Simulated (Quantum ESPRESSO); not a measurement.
# Work-function anisotropy of V, part 2 of 6

Which face of V holds its electrons most tightly, and does packing explain the order?

Quantum ESPRESSO 7.5; plane-wave DFT, PBE, PseudoDojo norm-conserving pseudopotentials.

So far. Step 2 (Relaxing the ions of (110), PBE): The relaxation lowers the energy by 17 meV an atom. On the free atoms the largest force ends at 0.024 eV/Å.

**3. SCF with pw.x of (110), PBE**

Both faces of the slab are alike, so a plain periodic cell serves and symmetry is kept.

Level of this step: plane-wave DFT, PBE, PseudoDojo norm-conserving pseudopotentials (Quantum ESPRESSO 7.5).

Input file 110.pbe.in:

```
&control
  prefix = '110.pbe'
  outdir = './out'
  pseudo_dir = './pseudo'
  calculation = 'scf'
  tprnfor = .true.
/
&system
  ibrav = 0
  nat = 7
  ntyp = 1
  ecutwfc = 76
  ecutrho = 304
  occupations = 'smearing'
  smearing = 'mv'
  degauss = 0.02
/
&electrons
  conv_thr = 1e-07
  mixing_beta = 0.4
  electron_maxstep = 120
  mixing_mode = 'local-TF'
/
ATOMIC_SPECIES
  V   50.9415  V.dojo-sr-pbe-0.4.1-standard.upf
CELL_PARAMETERS angstrom
  2.13546247918337 -1.51000000000000 0.00000000000000
  2.13546247918337 1.51000000000000 0.00000000000000
  0.00000000000000 0.00000000000000 28.81277487510024
ATOMIC_POSITIONS crystal
  V   0.000000000000 0.000000000000 0.284691329300
  V   0.500000000000 0.500000000000 0.353034589800
  V   0.000000000000 0.000000000000 0.425884872600
  V   0.500000000000 0.500000000000 0.500000000000
  V   0.000000000000 0.000000000000 0.574115127400
  V   0.500000000000 0.500000000000 0.646965410200
  V   0.000000000000 0.000000000000 0.715308670700
K_POINTS automatic
  12 12 1 0 0 0
```

On the command line:

```sh
> OMP_NUM_THREADS=1 mpirun -n 4 pw.x -nk 4 -in 110.pbe.in > 110.pbe.out
```

The program printed:

```text
[banner, memory and clock lines left out]
Program PWSCF v.7.5 starts
[citation notice left out]

[...]
Message from routine setup:
[...]
bravais-lattice index     =            0
     lattice parameter (alat)  =       4.9424  a.u.
     unit-cell volume          =    1253.9510 (a.u.)^3
     number of atoms/cell      =            7
     number of atomic types    =            1
     number of electrons       =        91.00
     number of Kohn-Sham states=           55
     kinetic-energy cutoff     =      76.0000  Ry
     charge density cutoff     =     304.0000  Ry
     scf convergence threshold =      1.0E-07
     mixing beta               =       0.4000
     number of iterations used =            8  local-TF  mixing
     Exchange-correlation= PBE
                           (   1   4   3   4   0   0   0)

[...]
PseudoPot. # 1 for V  read from file:
     ./pseudo/V.dojo-sr-pbe-0.4.1-standard.upf
     Pseudo is Norm-conserving + core correction, Zval = 13.0
     Generated using ONCVPSP code by D. R. Hamann
     Using radial grid of 1536 points,  6 beta functions with:
                l(1) =   0
                l(2) =   0
                l(3) =   1
                l(4) =   1
                l(5) =   2
                l(6) =   2

     atomic species   valence    mass     pseudopotential
     V                13.00    50.94150     V ( 1.00)

      8 Sym. Ops., with inversion, found

[...]
number of k points=    43  Marzari-Vanderbilt smearing, width (Ry)=  0.0200
[...]
Dense  grid:   112343 G-vectors     FFT dimensions: (  27,  27, 320)

     Initial potential from superposition of free atoms

     starting charge      90.9927, renormalised to      91.0000

     negative rho (up, down):  4.649E-05 0.000E+00
     Starting wfcs are   70 randomized atomic wfcs

     per-process dynamical memory:   220.2 Mb

     Self-consistent Calculation

     iteration #  1     ecut=    76.00 Ry     beta= 0.40
     Davidson diagonalization with overlap
     ethr =  1.00E-02,  avg # of iterations =  3.2

     total energy              =   -1033.06718011 Ry
     estimated scf accuracy    <      13.93513035 Ry

     iteration #  2     ecut=    76.00 Ry     beta= 0.40
[...]
total energy              =   -1033.21474450 Ry
     estimated scf accuracy    <       0.90323845 Ry

     iteration #  3     ecut=    76.00 Ry     beta= 0.40
[...]
total energy              =   -1033.16815763 Ry
     estimated scf accuracy    <       1.48034881 Ry

     iteration #  4     ecut=    76.00 Ry     beta= 0.40
[...]
total energy              =   -1033.13026395 Ry
     estimated scf accuracy    <       0.38431850 Ry

     iteration #  5     ecut=    76.00 Ry     beta= 0.40
[...]
total energy              =   -1033.16728005 Ry
     estimated scf accuracy    <       0.05996428 Ry

     iteration #  6     ecut=    76.00 Ry     beta= 0.40
[...]
c_bands:  1 eigenvalues not converged
[...]
total energy              =   -1033.18603064 Ry
     estimated scf accuracy    <       0.11502585 Ry

[...]
iteration # 21     ecut=    76.00 Ry     beta= 0.40
[...]
negative rho (up, down):  5.454E-05 0.000E+00

[...]
total energy              =   -1033.17166981 Ry
     estimated scf accuracy    <       0.00000728 Ry

     iteration # 22     ecut=    76.00 Ry     beta= 0.40
[...]
negative rho (up, down):  4.208E-06 0.000E+00

[...]
total energy              =   -1033.17167386 Ry
     estimated scf accuracy    <       0.00000706 Ry

     iteration # 23     ecut=    76.00 Ry     beta= 0.40
[...]
negative rho (up, down):  3.177E-06 0.000E+00

[...]
total energy              =   -1033.17167433 Ry
     estimated scf accuracy    <       0.00000017 Ry

     iteration # 24     ecut=    76.00 Ry     beta= 0.40
[...]
End of self-consistent calculation

          k = 0.0000 0.0000 0.0000 ( 13955 PWs)   bands (ev):

   -57.5718 -57.5715 -57.4467 -57.4105 -57.3502 -57.3095 -57.2851 -31.7147
   -31.6915 -31.4974 -31.3086 -31.1522 -31.1510 -31.0782 -31.0293 -30.9665
   -30.9581 -30.9581 -30.9026 -30.8803 -30.8370 -30.8370 -30.8132 -30.8123
   -30.8005 -30.7997 -30.7937 -30.7900  -0.1552   0.2741   1.0113   1.8738
     2.5711   2.9155   3.0864   5.0964   5.1463   5.4697   5.8247   5.9116
     5.9543   6.2000   6.4902   6.4933   6.5224   6.6240   6.6726   6.6779
     6.7970   6.8032   7.4307   7.5001   7.8963   8.2569   8.2589

          k = 0.0510 0.0722 0.0000 ( 13945 PWs)   bands (ev):

   -57.5636 -57.5634 -57.4384 -57.4039 -57.3453 -57.3061 -57.2822 -31.6992
   -31.6799 -31.4953 -31.3279 -31.1892 -31.1664 -31.0886 -31.0460 -30.9824
   -30.9813 -30.9622 -30.9401 -30.8703 -30.8650 -30.8507 -30.8388 -30.8260
   -30.8190 -30.8180 -30.7993 -30.7968   0.0487   0.4719   1.1999   2.0556
     2.7525   3.0914   3.2534   5.1173   5.1611   5.4740   5.8195   5.8395
     5.8964   6.1906   6.3233   6.3255   6.5123   6.5586   6.5765   6.7539
     6.7554   7.0198   7.1436   7.4001   7.5982   8.1318   8.1773

[...]
the Fermi energy is     6.2887 ev

!    total energy              =   -1033.17167463 Ry
     estimated scf accuracy    <       0.00000006 Ry
     smearing contrib. (-TS)   =       0.00230255 Ry
     internal energy E=F+TS    =   -1033.17397717 Ry

     The total energy is F=E-TS. E is the sum of the following terms:
     one-electron contribution =  -10422.67602048 Ry
     hartree contribution      =    5220.46960599 Ry
     xc contribution           =    -160.13856956 Ry
     ewald contribution        =    4329.17100688 Ry

     convergence has been achieved in  24 iterations

     Forces acting on atoms (cartesian axes, Ry/au):

     atom    1 type  1   force =     0.00000000    0.00000000    0.00042650
     atom    2 type  1   force =     0.00000000    0.00000000   -0.00106182
     atom    3 type  1   force =     0.00000000    0.00000000    0.00716481
     atom    4 type  1   force =     0.00000000    0.00000000    0.00000000
     atom    5 type  1   force =     0.00000000    0.00000000   -0.00716481
     atom    6 type  1   force =     0.00000000    0.00000000    0.00106182
     atom    7 type  1   force =     0.00000000    0.00000000   -0.00042650

     Total force =     0.010261     Total SCF correction =     0.000732

[...]
```

The job ended after 18 min (4 MPI ranks of AMD EPYC 7571, shared host; peak memory 1.2 GiB).

Read from the output:

| Property | Result |
| --- | --- |
| free energy | -14057.0167 eV |
| Fermi energy | 6.289 eV |

**4. Electrostatic potential of (110)**

plot_num = 11 writes the bare and Hartree potential. It leaves out exchange and correlation, which fade slowly, so it flattens close to the surface.

Input file 110.pbe.pot.in:

```
&inputpp
  prefix = '110.pbe'
  outdir = './out'
  filplot = '110.pbe.pot.dat'
  plot_num = 11
/
```

On the command line:

```sh
> OMP_NUM_THREADS=1 mpirun -n 4 pp.x -in 110.pbe.pot.in > 110.pbe.pot.out
```

The program printed:

```text
[banner, memory and clock lines left out]
Program POST-PROC v.7.5 starts

          URL

     ./out/110.pbe.save/

     IMPORTANT: XC functional enforced from input :
     Exchange-correlation= PBE
                           (   1   4   3   4   0   0   0)
     Any further DFT definition will be discarded
     Please, verify this is what you really want

     Calling punch_plot, plot_num =  11
     Writing data to file  110.pbe.pot.dat
     Message from routine chdens:
     namelist plot not found or invalid, exiting
```

Elapsed: 2 s, on 4 MPI ranks; peak memory 0.09 GiB; 6.3 s of CPU time.

Read from the output:

- work function of the upper face: 4.734 eV
- slope of the potential above: 6.26e-4 eV/Å
- upper vacuum line continued to the top atoms, over the Fermi level: 4.731 eV
- work function of the lower face: 4.734 eV
- slope of the potential below: -4.37e-4 eV/Å
- lower vacuum line continued to the bottom atoms, over the Fermi level: 4.732 eV

The potential energy, planar mean oscillates, so the rows of the table below give means over windows of 2.07 Å about each position, cut where the curve ends. Its maxima inside the range that stand out by 2 % of the span (Å: eV): 9.2: -2.47, 11.3: -1.37, 13.3: -1.05, 15.5: -1.05, 17.6: -1.37, 19.6: -2.47. Its minima: 8.2: -29.6, 10.2: -29.4, 12.2: -29.2, 14.4: -29.3, 16.6: -29.2, 18.6: -29.4, 20.6: -29.6.

Electrostatic potential energy of an electron; zero at the Fermi level. Table of potential energy, planar mean by z; means over each step:

z (Å), potential energy, planar mean (eV) and a bar from the least value:
```
     1.03        4.7 ##############################
     3.10        4.7 ##############################
     5.17        4.6 ##############################
     7.24       -6.3 #############
     9.31      -14.2 
    11.38      -12.3 ###
    13.45      -11.7 ####
    15.52      -11.7 ####
    17.59      -12.2 ###
    19.66      -14.3 
    21.73       -3.6 #################
    23.80        4.7 ##############################
    25.87        4.7 ##############################
    27.94        4.7 ##############################
```

**5. Self-consistent run of (110), LDA**

The same atoms under a second functional.

Level of this step: plane-wave DFT, LDA, PseudoDojo norm-conserving pseudopotentials (Quantum ESPRESSO 7.5).

110.lda.in is the input of step 3 with these lines changed:

```diff
@@ -1,3 +1,3 @@
 &control
-  prefix = '110.pbe'
+  prefix = '110.lda'
   outdir = './out'
@@ -24,3 +24,3 @@
 ATOMIC_SPECIES
-  V   50.9415  V.dojo-sr-pbe-0.4.1-standard.upf
+  V   50.9415  V.dojo-sr-lda-0.4.1-standard.upf
 CELL_PARAMETERS angstrom
```

On the command line:

```sh
> OMP_NUM_THREADS=1 mpirun -n 4 pw.x -nk 4 -in 110.lda.in > 110.lda.out
```

The program printed:

```text
[banner, memory and clock lines left out]
Program PWSCF v.7.5 starts
[...]
Message from routine setup:
[...]
number of electrons       =        91.00
     number of Kohn-Sham states=           55
     kinetic-energy cutoff     =      76.0000  Ry
     charge density cutoff     =     304.0000  Ry
[...]
number of k points=    43  Marzari-Vanderbilt smearing, width (Ry)=  0.0200
[...]
Dense  grid:   112343 G-vectors     FFT dimensions: (  27,  27, 320)
[...]
negative rho (up, down):  4.459E-05 0.000E+00
     Starting wfcs are   70 randomized atomic wfcs
[...]
estimated scf accuracy    <      13.45171830 Ry
[...]
estimated scf accuracy    <       0.94899662 Ry
[...]
estimated scf accuracy    <       1.47937465 Ry
[...]
estimated scf accuracy    <       0.36656656 Ry
[...]
estimated scf accuracy    <       0.05683184 Ry
[...]
estimated scf accuracy    <       0.11608014 Ry
[...]
estimated scf accuracy    <       0.30969099 Ry
[...]
estimated scf accuracy    <       0.23639410 Ry
[...]
estimated scf accuracy    <       0.45387313 Ry
[...]
estimated scf accuracy    <       0.17261791 Ry
[...]
negative rho (up, down):  7.571E-03 0.000E+00
[...]
estimated scf accuracy    <       0.04877849 Ry
[...]
negative rho (up, down):  1.332E-02 0.000E+00
[...]
estimated scf accuracy    <       0.01907551 Ry
[...]
negative rho (up, down):  9.453E-03 0.000E+00
[...]
estimated scf accuracy    <       0.00740791 Ry
[...]
negative rho (up, down):  1.081E-02 0.000E+00
[...]
estimated scf accuracy    <       0.00517232 Ry
[...]
negative rho (up, down):  6.913E-03 0.000E+00
[...]
estimated scf accuracy    <       0.00112104 Ry
[...]
negative rho (up, down):  1.941E-03 0.000E+00
[...]
estimated scf accuracy    <       0.00064549 Ry
[...]
negative rho (up, down):  1.209E-03 0.000E+00
[...]
estimated scf accuracy    <       0.00008281 Ry
[...]
negative rho (up, down):  3.304E-04 0.000E+00
[...]
estimated scf accuracy    <       0.00004613 Ry
[...]
negative rho (up, down):  1.717E-04 0.000E+00
[...]
estimated scf accuracy    <       0.00004247 Ry
[...]
negative rho (up, down):  4.705E-05 0.000E+00
[...]
estimated scf accuracy    <       0.00000950 Ry
[...]
negative rho (up, down):  9.044E-06 0.000E+00
[...]
estimated scf accuracy    <       0.00000034 Ry
[...]
estimated scf accuracy    <       0.00000026 Ry
[...]
the Fermi energy is     6.0095 ev
!    total energy              =   -1032.47620437 Ry
     estimated scf accuracy    <       0.00000004 Ry
     smearing contrib. (-TS)   =       0.00221254 Ry
     internal energy E=F+TS    =   -1032.47841691 Ry
[...]
one-electron contribution =  -10423.74022808 Ry
     hartree contribution      =    5220.55464113 Ry
     xc contribution           =    -158.46383683 Ry
     ewald contribution        =    4329.17100688 Ry
     convergence has been achieved in  23 iterations
[...]
Total force =     0.035686     Total SCF correction =     0.000996
[...]
```

Wall time 18 min (4 MPI ranks); peak memory 1.2 GiB.

This step gave:

| Quantity | Value |
| --- | --- |
| free energy | -14047.5544 eV |
| Fermi energy | 6.010 eV |

**6. Potential by pp.x of (110)**

Input file 110.lda.pot.in:

```
&inputpp
  prefix = '110.lda'
  outdir = './out'
  filplot = '110.lda.pot.dat'
  plot_num = 11
/
```

On the command line:

```sh
> OMP_NUM_THREADS=1 mpirun -n 4 pp.x -in 110.lda.pot.in > 110.lda.pot.out
```

The job ended after 2.1 s (4 MPI ranks; peak memory 0.18 GiB).

Read from the output:

| Item | Value |
| --- | --- |
| work function of the upper face | 4.955 eV |
| slope of the potential above | 5.44e-4 eV/Å |
| upper vacuum line continued to the top atoms, over the Fermi level | 4.952 eV |
| work function of the lower face | 4.955 eV |
| slope of the potential below | -3.78e-4 eV/Å |
| lower vacuum line continued to the bottom atoms, over the Fermi level | 4.953 eV |

On (110) the work function under LDA lies +0.22 eV from PBE's.

(Part 2 of 6 ends here.)

[Logs are printed without paths, hosts, clocks, repeated set-up lines and the standing remarks that a program may print on its own settings, such as how far it seeks lower states.]

[Hosts, paths, dates, database ids (printed as entryN), source tags and the programs' standing remarks are cut or masked in the printed files.]

[Maps of the electrostatic potential energy from the unnamed code leave out the sawtooth potential of an applied field or a dipole correction, so their vacuum need not be flat; planar profiles and work functions include it.]
